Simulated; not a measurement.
# Ir(111) / 1 layer Rh(111) / Ir(111): resistance against film thickness

Wanted: interface resistance and thickness dependence for Ir(111) / 1 layer Rh(111) / Ir(111).

Main program and level: unnamed code; plane-wave DFT, PBEsol, PAW files; ballistic transport by layer matching (Landauer), zero bias.

## Step 1: The starting structure

The cell holds 9 atoms: 8 Ir and 1 Rh. Its edges and angles: a = 2.715 Å, b = 2.715 Å, c = 19.888 Å, α = 90.0°, β = 90.0°, γ = 120.0°. It derives from Ir and Rh. Regions: lead, 8 atoms (8 Ir); films, 1 atom (1 Rh). The structure is stacked along c, and the current runs across the ab planes.

## Step 2: With 1 layer

The film is laid into the lead at the lead's in-plane lattice, and the cell closes on the lead's own image. The mesh across the current, 30×30, is finer than the density's, because channels open and close sharply across the zone. Energies from -1 to 1 eV in steps of 0.036 eV cover the slope of the Fermi function at 300 K, so the program can form a conductance.

Input file input.yaml:

```yaml
crystal:
  lattice:
    - [2.7148657757, 0.0, 0.0]
    - [-1.3574328878, 2.3511427296, 0.0]
    - [0.0, 0.0, 19.8878267374]
  atoms:
    - { symbol: Ir, position: [0.0, 0.0, 0.0557295338] }
    - { symbol: Ir, position: [0.3333333333, 0.6666666667, 0.1671886013] }
    - { symbol: Ir, position: [0.6666666667, 0.3333333333, 0.2786476688] }
    - { symbol: Ir, position: [0.0, 0.0, 0.3901067364] }
    - { symbol: Rh, position: [0.3333333333, 0.6666666667, 0.5] }
    - { symbol: Ir, position: [0.6666666667, 0.3333333333, 0.6098932636] }
    - { symbol: Ir, position: [0.0, 0.0, 0.7213523312] }
    - { symbol: Ir, position: [0.3333333333, 0.6666666667, 0.8328113987] }
    - { symbol: Ir, position: [0.6666666667, 0.3333333333, 0.9442704662] }
kpoints:
  mp_grid: { grid: [16, 16, 2] }
hamiltonian:
  xc: pbesol
scf:
  occupations: { method: fermi_dirac, width: 0.1 }
output:
  transmission: { leads: [[0, 1]], kmesh: [30, 30], e_range: [-1.0, 1.0], de: 0.036 }
  write_potential: true
  write_density: true
  volumetric_format: npy
  elf: true
```

On the command line:

```sh
$ dft run input.yaml --threads 4 --pin off --max-ram 8192MiB --backend cpu --events-out ev --progress --plain --runs-dir out
```

Numbers of over 12 decimals in the logs are rounded to 6 here.

The program printed:

```text
Engine: dft, aarch64-unknown-linux-gnu
Pseudopotentials: kind: paw
Pseudopotential: Ir, paw, valence charge 17, recommended cutoff 420 eV (normal), Ir.paw
Pseudopotential: Rh, paw, valence charge 17, recommended cutoff 420 eV (normal), Rh.paw
Functional definition: PBEsol
  exchange = pbesol_x
  correlation = pbesol_c
Crystal: 9 atoms, lattice volume = 126.945 Å³
Basis set: ecut = 420 eV, 2509 PW (Γ)
Bands: 92, of which v1, the nominal top of the filled ones, is band 77 counted from 1 (76 counted from 0)
Symmetry: 12 space group operations
Space group: P-3m1 (ITA 164), of the structure as read, at distance tolerance 5.0e-5 Å
k-points: 60 of 512
Non-local potential: Ir, projectors of the file, l = 0: 3, l = 1: 2, l = 2: 2, l = 3: 1
Non-local potential: Rh, projectors of the file, l = 0: 3, l = 1: 2, l = 2: 2, l = 3: 1
PAW form: soft (Blöchl's): semilocal exchange-correlation on the pseudo side does not see the compensation charge
PAW frozen core: Ir, regenerated for the run's functional, and the local potential with it (the file was generated under x = pbe(κ = 0.804, μ = 0.219515), c = pbe(β = 0.066725))
PAW frozen core: Rh, regenerated for the run's functional, and the local potential with it (the file was generated under x = pbe(κ = 0.804, μ = 0.219515), c = pbe(β = 0.066725))
PAW one-centre angular grid: Ir, 590 points (default); XC on 64 Gauss nodes
PAW one-centre angular grid: Rh, 590 points (default); XC on 64 Gauss nodes
Initial density: superposition of atomic densities (neutral atoms: chi_scale 0, normalization atom), corrected by the library's trained network
Initial wavefunctions: pseudopotential atomic-orbital guess
Functional: x = pbesol(κ = 0.804, μ = 0.123457), c = pbesol(β = 0.046)
SCF iter   1: F=—  HF=-100731.179726 eV  |F-HF|=—  |Δ(HF+E_count)|=         —  Δρ=6.41e-3  dr2=1.38e-1  ethr=1.77e-3  ⟨swp⟩=5.2  Hψ=17672  notcnv=0  defer=64
preconditioner: auto → Kerker (q_TF=auto, 2.815 Å⁻¹)  [metal: Δε(μ)=0.006 eV  Ē_g=7.035 eV  σ=0.100 eV  W_gap=0.01  n_scr=46 (ndim 8)  ℏωp=29.7 eV  f_vac=0.000  D(μ)=9.50/eV (n_scr^D=124)]
SCF iter   2: F=—  HF=-100731.180278 eV  |F-HF|=—  |Δ(HF+E_count)|=   5.52e-4  Δρ=3.31e-3  dr2=7.11e-2  ethr=9.02e-5  ⟨swp⟩=1.1  Hψ=6365  notcnv=0  defer=71
SCF iter   3: F=—  HF=-100731.179288 eV  |F-HF|=—  |Δ(HF+E_count)|=   9.90e-4  Δρ=4.33e-4  dr2=7.35e-3  ethr=4.64e-5  ⟨swp⟩=1.0  Hψ=5399  notcnv=0  defer=71
SCF iter   4: F=—  HF=-100731.179203 eV  |F-HF|=—  |Δ(HF+E_count)|=   8.51e-5  Δρ=1.33e-4  dr2=5.22e-4  ethr=4.80e-6  ⟨swp⟩=1.0  Hψ=5399  notcnv=0  defer=71
SCF iter   5: F=—  HF=-100731.179198 eV  |F-HF|=—  |Δ(HF+E_count)|=   4.81e-6  Δρ=4.68e-5  dr2=4.54e-6  ethr=3.41e-7  ⟨swp⟩=1.0  Hψ=5399  notcnv=0  defer=71
SCF iter   6: F=—  HF=-100731.179185 eV  |F-HF|=—  |Δ(HF+E_count)|=   1.33e-5  Δρ=7.78e-6  dr2=1.82e-7  ethr=2.97e-9  ⟨swp⟩=2.0  Hψ=6529  notcnv=0  defer=71
SCF iter   7: F=-100731.179185 eV  HF=-100731.179185 eV  |F-HF|=8.69e-9  |Δ(HF+E_count)|=   1.02e-9  Δρ=1.91e-6  dr2=1.10e-8  ethr=6.54e-11  ⟨swp⟩=5.7  Hψ=11810  notcnv=0
SCF 1 converged in 7 iterations: F = -100731.179185 eV  dr2 = 1.10e-8
  greatest PAW one-centre occupation: 1.000 electrons in one spin orbital (limit 2), on the Ir atom at site 5 (counted from 0), in its partial waves of l = 0
transmission: 328 of 3276 steps passed
transmission: 656 of 3276 steps passed
[...]
transmission: 3276 of 3276 steps passed
SCF converged after 7 iterations
Free energy (F): -100731.179185 eV
Harris-Foulkes:  -100731.179185 eV  (|F-HF|=8.69e-9)
Internal energy: -100730.871216 eV  (E = F + TS)
E sigma→0 (E₀):  -100731.025200 eV
Entropy (-TS):   -0.307969 eV (-34.219 meV/atom)
Fermi energy:    25.263938 eV
--- Per-component energies (eV) ---
  E_band       = -770.465008
  E_kinetic    = 5558.275161
  E_local      = -10103.048225  (includes V_loc(G=0)·N_el)
  E_nonlocal   = 962.688391
  E_hartree    = 3817.431475
  E_xc         = -2352.916374
  E_vxc        = -2675.950640  (∫ρ·V_xc dr)
  E_paw        = -76233.331240  (= ΣΔE_a)
  E_vpaw       = -2147.291964  (= ΣTr[D̂ρ^β])
  E_aug_tail   = 0.001235  (compensation charges beyond the density's cutoff)
  E_ewald      = -22382.370115
  E_core_change = 2.398478  (= ΣΔE_core)
  E_smearing   = -0.307969  (= −TS)
  E_closure    = 0.000000  (closes the sum)
  Σ components = -100731.179185   (vs F -100731.179185, Δ=0.00e0)
--- Band table (eV; the first three rows and the last of 60) ---
  k-point 0: bands = [... 73 lower, 23.9827, 24.0042, 24.0600, 24.0600, 24.1206, 24.1206, 24.1436, 24.1436, ... 11 higher]
  k-point 1: bands = [... 73 lower, 23.9617, 23.9617, 24.0565, 24.0565, 24.0926, 24.0926, 24.4568, 24.4568, ... 11 higher]
  k-point 2: bands = [... 73 lower, 23.7196, 23.7576, 23.7709, 24.0274, 24.1151, 24.1648, 24.2177, 24.4867, ... 11 higher]
  k-point 59: bands = [... 73 lower, 25.1662, 25.5571, 25.6863, 25.6866, 25.7125, 25.8332, 25.8658, 26.1215, ... 11 higher]
--- Transmission ---
  basis      : 55 plane waves across, 36 finite elements along
  points     : 91, standing for a mesh of 30 x 30
  filling    : by the input's occupations and mesh, since the crystals that have channels conduct as metals do. If one of these is a semiconductor, that mesh has misplaced its level
  energies   : 56 from -1.000000 to 0.980000 eV about the Fermi level, 0.036000 eV apart; the leads are filled to 0.000000 eV, and channels, transmission and decay are at 0.008000 eV
  crystal 0  : Ir1, at the sites [0, 1], period 2.2167 Å, over 17.73 Å; its Hamiltonian steps by up to 3.4 meV
    offset         : up to 0.0000 Å between an atom of the period and one for which it stands
    filled         : 2.5 meV under the level at which it is neutral
    channels       : 1.575556e0 a spin
    conductance    : 1.9302e15 S/m² at 300 K; may be off by some 0.0 % by where its bands' edges are placed, 6.1 % from the k-mesh, 0.0 % from the distance to neutral
    slowest decay  : 0.0404 /Å at (0.3333, 0.3333)
  junction   : crystal 0 to crystal 0, 0.70 to 18.37 Å
    transmission   : 1.479046e0 a spin
    conductance    : 1.8052e15 S/m² at 300 K (1.6844e15 on every other point, 1.8015e15 on every other energy)
    error estimate : 0.2 % from the energy spacing and 0.1 % from band edges of the leads and from resonances (wavevectors taken as independent; lower de), 4.8 % from the k-mesh, 1.4 % from the steps of its leads' Hamiltonians or their offsets (lay more layers), 0.0 % from the distance to neutral
    resistance     : 3.5857e-5 Ω µm² beyond half of each lead's own
```

It took 5.9 min on 4 threads of Arm Neoverse N1, shared host; peak memory 0.83 GiB; 10 min of CPU time.

The column dr2 measures how far the density is from self-consistency, as an energy; F and HF (Harris–Foulkes) agree once it is small.

Numbers from this step:

```yaml
free_energy: -100731.1792 eV
energy_at_zero_smearing: -100731.0252 eV
fermi_energy: 25.26 eV
cell_area: 6.383 Å²
step_of_the_lead_s_potential: 3.4 meV
ballistic_conductance_of_the_lead: 1.93e15 S/m²
estimated_errors_of_the_lead_s_conductance: 0, 6.1, 0 % (band edges, k-mesh, distance from neutral)
lead_conductance_per_cell: 1.590 G₀
conductance_of_the_junction: 1.81e15 S/m²
junction_conductance_per_cell: 1.487 G₀
estimated_errors_of_the_junction_s_conductance: 0.2, 0.1, 4.8, 1.4, 0 % (energy step, band edges, k-mesh, leads' steps, distance from neutral)
area_resistance_that_the_stack_adds_contact_term_taken_off_spin_by_spin: 0.03586 fΩ m²
```

Per spin. The transmission, zone mean by energy, zero at the Fermi level:

```tsv
energy (eV)	transmission, zone mean
-1.000	1.40
-0.892	1.39
-0.820	1.37
-0.712	1.40
-0.640	1.46
-0.532	1.46
-0.424	1.40
-0.352	1.39
-0.244	1.44
-0.136	1.49
-0.064	1.51
0.008	1.48
0.044	1.47
0.116	1.53
0.224	1.53
0.332	1.50
0.404	1.55
0.512	1.58
0.584	1.69
0.620	1.67
0.692	1.63
0.800	1.56
0.872	1.44
0.980	1.27
```

Per spin. The open channels, zone mean, lead by energy, zero at the Fermi level:

```tsv
energy (eV)	open channels, zone mean, lead
-1.000	1.53
-0.928	1.48
-0.856	1.45
-0.784	1.44
-0.712	1.48
-0.676	1.52
-0.604	1.54
-0.532	1.58
-0.460	1.52
-0.388	1.47
-0.316	1.46
-0.244	1.51
-0.172	1.54
-0.100	1.58
-0.028	1.59
0.008	1.58
0.080	1.60
0.152	1.67
0.224	1.64
0.296	1.67
0.368	1.74
0.440	1.78
0.512	1.88
0.584	2.03
0.656	2.02
0.692	2.01
0.764	1.99
0.836	1.82
0.908	1.69
0.980	1.55
```

Transmission over k1 and k2. At 0.0080 eV from the Fermi level.

Values, 12 rows by 16 columns, each cell a mean:
```
1.67 1.42 1.51 1.22 1.00 1.00 1.54 1.38 1.73 1.35 0.76 0.76 0.99 0.99 0.65 1.06
1.37 1.50 1.90 1.56 1.68 1.60 1.51 1.64 1.72 1.64 1.23 0.84 1.13 0.78 0.97 0.89
1.00 1.15 1.48 1.94 1.94 1.93 1.93 1.93 1.94 1.55 1.22 1.00 0.99 1.01 1.09 0.99
1.00 1.00 1.85 1.77 1.92 1.91 1.90 1.90 1.91 1.91 1.67 1.45 1.00 0.99 0.53 0.80
1.44 1.52 1.53 1.84 1.92 1.90 1.89 1.89 1.89 1.90 1.92 1.76 1.45 1.55 1.33 1.11
1.81 1.38 1.87 1.94 1.92 1.90 1.89 1.89 1.88 1.89 1.90 1.92 1.90 1.83 1.37 1.89
1.67 1.37 1.53 1.67 1.86 1.92 1.90 1.89 1.89 1.89 1.89 1.91 1.93 1.83 1.47 1.47
1.18 0.59 1.31 1.14 1.54 1.68 1.92 1.90 1.89 1.89 1.89 1.91 1.93 1.54 1.59 1.19
1.00 0.82 1.01 0.99 1.00 1.40 1.64 1.93 1.92 1.91 1.91 1.92 1.93 1.72 1.48 1.00
0.99 0.98 0.90 0.89 0.99 1.00 1.44 1.73 1.94 1.90 1.59 1.63 1.92 1.84 1.56 1.18
1.25 0.53 1.05 1.04 0.98 0.59 1.35 1.26 1.62 1.50 1.59 1.61 1.22 1.72 1.36 1.47
1.80 1.07 1.16 0.99 0.99 0.93 1.16 1.84 1.83 1.46 1.28 1.00 1.00 1.22 1.38 1.87
```
Columns: k1 (b1) from -0.5 to 0.467; rows upwards: k2 (b2) from -0.5 to 0.467.

Open channels over k1 and k2. At 0.0080 eV from the Fermi level.

Ten even steps from '0' (0.00) to '9' (3.47), each cell a mean:
```
555253222222535555222222222225
444255422222554444220122222012
445595337777335955542224224222
224545555333555554522222202222
222425555555555554422222224222
222275555555555555573222223222
222282555555555555546522222012
422282555555555555554462224112
345535555555555555555553555233
544545555555555555555555455255
555395555555555555555555559255
555255455555555555555555554534
444255445555555555555555552554
522253327355555555555555537333
220022222644555555555555528222
222122222256555555555555548222
222252222223355555555555553322
222221222222545555544455554542
422241242224555953366673359554
320032232003333455533332456333
542122222212255544522222245255
554242222224255554342222225255
```
Columns: k1 (b1) from -0.5 to 0.467; rows upwards: k2 (b2) from -0.5 to 0.467.

Valence density in the ca plane at fractional y = 0.667, with atoms of Ir and Rh within 0.2 Å of it. It is the smooth field of the valence electrons, not physical close to the nuclei.

Ten steps, logarithmic in the rise over the least value, from '0' (0 e/Å³) to '9' (13 e/Å³), each cell a mean:
```
55421122211355432355531112211345532345532122
55421122211355532355531122211355532345532122
44322355422244421234421245421244421234422245
22223578742223210122212478752123210122222468
11113799852111100011112699963111100011112589
11113799852111100011112699963111100011112589
22223688742122210122212578852122210122222478
44322355422234321234421245531234321234422245
```
Columns run along c (16.0 Å, from fractional 0.04 to 0.85 of the cell), rows up along a (2.7 Å). Atoms in or near the plane, at fractional coordinates: Ir at (0.17, 0.33), Rh at (0.50, 0.33), Ir at (0.83, 0.33).

ELF in the ca plane at fractional y = 0.667, with atoms of Ir and Rh within 0.2 Å of it. It is the smooth field of the valence electrons, not physical close to the nuclei.

Values, 5 rows by 16 columns, each cell a mean:
```
0.43 0.28 0.31 0.28 0.40 0.34 0.34 0.40 0.26 0.24 0.28 0.43 0.31 0.40 0.32 0.30
0.34 0.29 0.38 0.31 0.34 0.31 0.30 0.32 0.27 0.34 0.27 0.36 0.29 0.33 0.30 0.35
0.29 0.32 0.61 0.41 0.30 0.24 0.24 0.30 0.41 0.68 0.28 0.29 0.21 0.28 0.29 0.54
0.30 0.33 0.58 0.43 0.31 0.23 0.23 0.30 0.43 0.72 0.28 0.30 0.19 0.28 0.29 0.54
0.31 0.30 0.49 0.34 0.30 0.28 0.29 0.31 0.31 0.45 0.27 0.30 0.26 0.31 0.30 0.42
```
Columns run along c (16.0 Å, from fractional 0.04 to 0.85 of the cell), rows up along a (2.7 Å). Atoms in or near the plane, at fractional coordinates: Ir at (0.17, 0.33), Rh at (0.50, 0.33), Ir at (0.83, 0.33).

Electrostatic potential energy in the ca plane at fractional y = 0.667, with atoms of Ir and Rh within 0.2 Å of it. With pseudopotentials it is smooth inside the atoms' cores, unlike the true potential.

Ten even steps from '0' (-49 eV) to '9' (27 eV), each cell a mean:
```
55799999999865689865689999999865689875689999
55799999999865689865689999999865689875689999
77899866799977799987799976799987799987789976
99998522479998999999999731269998999999999742
99998300159999999999999400048999999999999620
99998300159999999999999400048999999999999620
99998521379999999999999620269999999999999741
77899865789987899987899976689987899987789975
```
Columns run along c (16.0 Å, from fractional 0.04 to 0.85 of the cell; values clipped at the 3rd and 97th percentile), rows up along a (2.7 Å). Atoms in or near the plane, at fractional coordinates: Ir at (0.17, 0.33), Rh at (0.50, 0.33), Ir at (0.83, 0.33).

The lead's potential steps by 3.4 meV from period to period, small in itself. The program estimates the junction's conductance to 4.8 % from the k-mesh, 0 % from the leads' distance from neutral and 1.4 % from their steps.

By hand: 1/G − 1/G_lead = 1/1.805 − 1/1.930 = 0.0359 fΩ m² with G in 10¹⁵ S/m².

## Step 3: With 3 layers, k-mesh 16×16×1, film layers 3

The stack now holds 3 film layers; the k-mesh follows the cell, and the energies span -0.27 to 0.27 eV.

System of this step: Ir(111) / 3 layers Rh(111) / Ir(111). The cell holds 11 atoms: 8 Ir and 3 Rh. Cell: a = 2.715 Å, b = 2.715 Å, c = 24.247 Å, α = 86.8°, β = 93.2°, γ = 120.0°. It derives from Ir and Rh. Regions: lead, 8 atoms (8 Ir); films, 3 atoms (3 Rh). The structure is stacked along c, and the current runs across the ab planes.

Input file input.yaml:

```yaml
crystal:
  lattice:
    - [2.7148657757, 0.0, 0.0]
    - [-1.3574328878, 2.3511427296, 0.0]
    - [-1.3574328878, 0.7837142432, 24.1966222359]
  atoms:
    - { symbol: Ir, position: [0.0152685128, 0.9847314872, 0.0458055385] }
    - { symbol: Ir, position: [0.3791388718, 0.6208611282, 0.1374166155] }
    - { symbol: Ir, position: [0.7430092309, 0.2569907691, 0.2290276926] }
    - { symbol: Ir, position: [0.1068795899, 0.8931204101, 0.3206387696] }
    - { symbol: Rh, position: [0.4703209574, 0.5296790426, 0.4109628721] }
    - { symbol: Rh, position: [0.8333333333, 0.1666666667, 0.5] }
    - { symbol: Rh, position: [0.1963457093, 0.8036542907, 0.5890371279] }
    - { symbol: Ir, position: [0.5597870768, 0.4402129232, 0.6793612304] }
    - { symbol: Ir, position: [0.9236574358, 0.0763425642, 0.7709723074] }
    - { symbol: Ir, position: [0.2875277948, 0.7124722052, 0.8625833845] }
    - { symbol: Ir, position: [0.6513981538, 0.3486018462, 0.9541944615] }
kpoints:
  mp_grid: { grid: [16, 16, 1] }
hamiltonian:
  xc: pbesol
scf:
  occupations: { method: fermi_dirac, width: 0.1 }
output:
  transmission:
    leads: [[0, 1]]
    kmesh: [30, 30]
    e_range: [-0.27, 0.27]
    de: 0.036
  write_potential: true
  write_density: true
  volumetric_format: npy
```

The program printed:

```text
[...]
--- Transmission ---
  basis      : 55 plane waves across, 44 finite elements along
  points     : 241, standing for a mesh of 30 x 30
[...]
filled         : 4.2 meV under the level at which it is neutral
    channels       : 1.575556e0 a spin
[...]
slowest decay  : 0.0262 /Å at (0.3333, 0.3333)
  junction   : crystal 0 to crystal 0, 0.70 to 22.68 Å
    transmission   : 1.454441e0 a spin
[...]
resistance     : 4.4538e-5 Ω µm² beyond half of each lead's own
[key lines of the parts left out:]
SCF converged after 8 iterations
Free energy (F): -113408.680603 eV
Fermi energy:    24.720877 eV
```

The job ended after 9.6 min (4 threads; peak memory 1.2 GiB).

Numbers from this step:

```yaml
free_energy: -113408.6806 eV
energy_at_zero_smearing: -113408.4809 eV
fermi_energy: 24.72 eV
step_of_the_lead_s_potential: 2.6 meV
conductance_of_the_junction: 1.78e15 S/m²
junction_conductance_per_cell: 1.464 G₀
estimated_errors_of_the_junction_s_conductance: 0.2, 1.1, 4.7, 0.8, 0.1 % (energy step, band edges, k-mesh, leads' steps, distance from neutral)
area_resistance_that_the_stack_adds_contact_term_taken_off_spin_by_spin: 0.04454 fΩ m²
```

Per spin. The transmission, zone mean by energy, zero at the Fermi level:

```tsv
energy (eV)	transmission, zone mean
-0.270	1.43
-0.234	1.43
-0.198	1.48
-0.162	1.48
-0.126	1.48
-0.090	1.49
-0.054	1.48
-0.018	1.47
0.018	1.45
0.054	1.46
0.090	1.43
0.126	1.44
0.162	1.43
0.198	1.43
0.234	1.42
0.270	1.44
```

The conductance of the junction is 1.8e15 S/m², 1.5 % under the 1.8e15 S/m² of the last finished run, within the error estimates, leads' steps apart, of 4.8 and 4.7 %.

[end of part 1 of 2]

[Logs are printed without paths, hosts, clocks, repeated set-up lines and the standing remarks that a program may print on its own settings, such as how far it seeks lower states.]

[Hosts, paths, dates, database ids (printed as entryN), source tags and the programs' standing remarks are cut or masked in the printed files.]
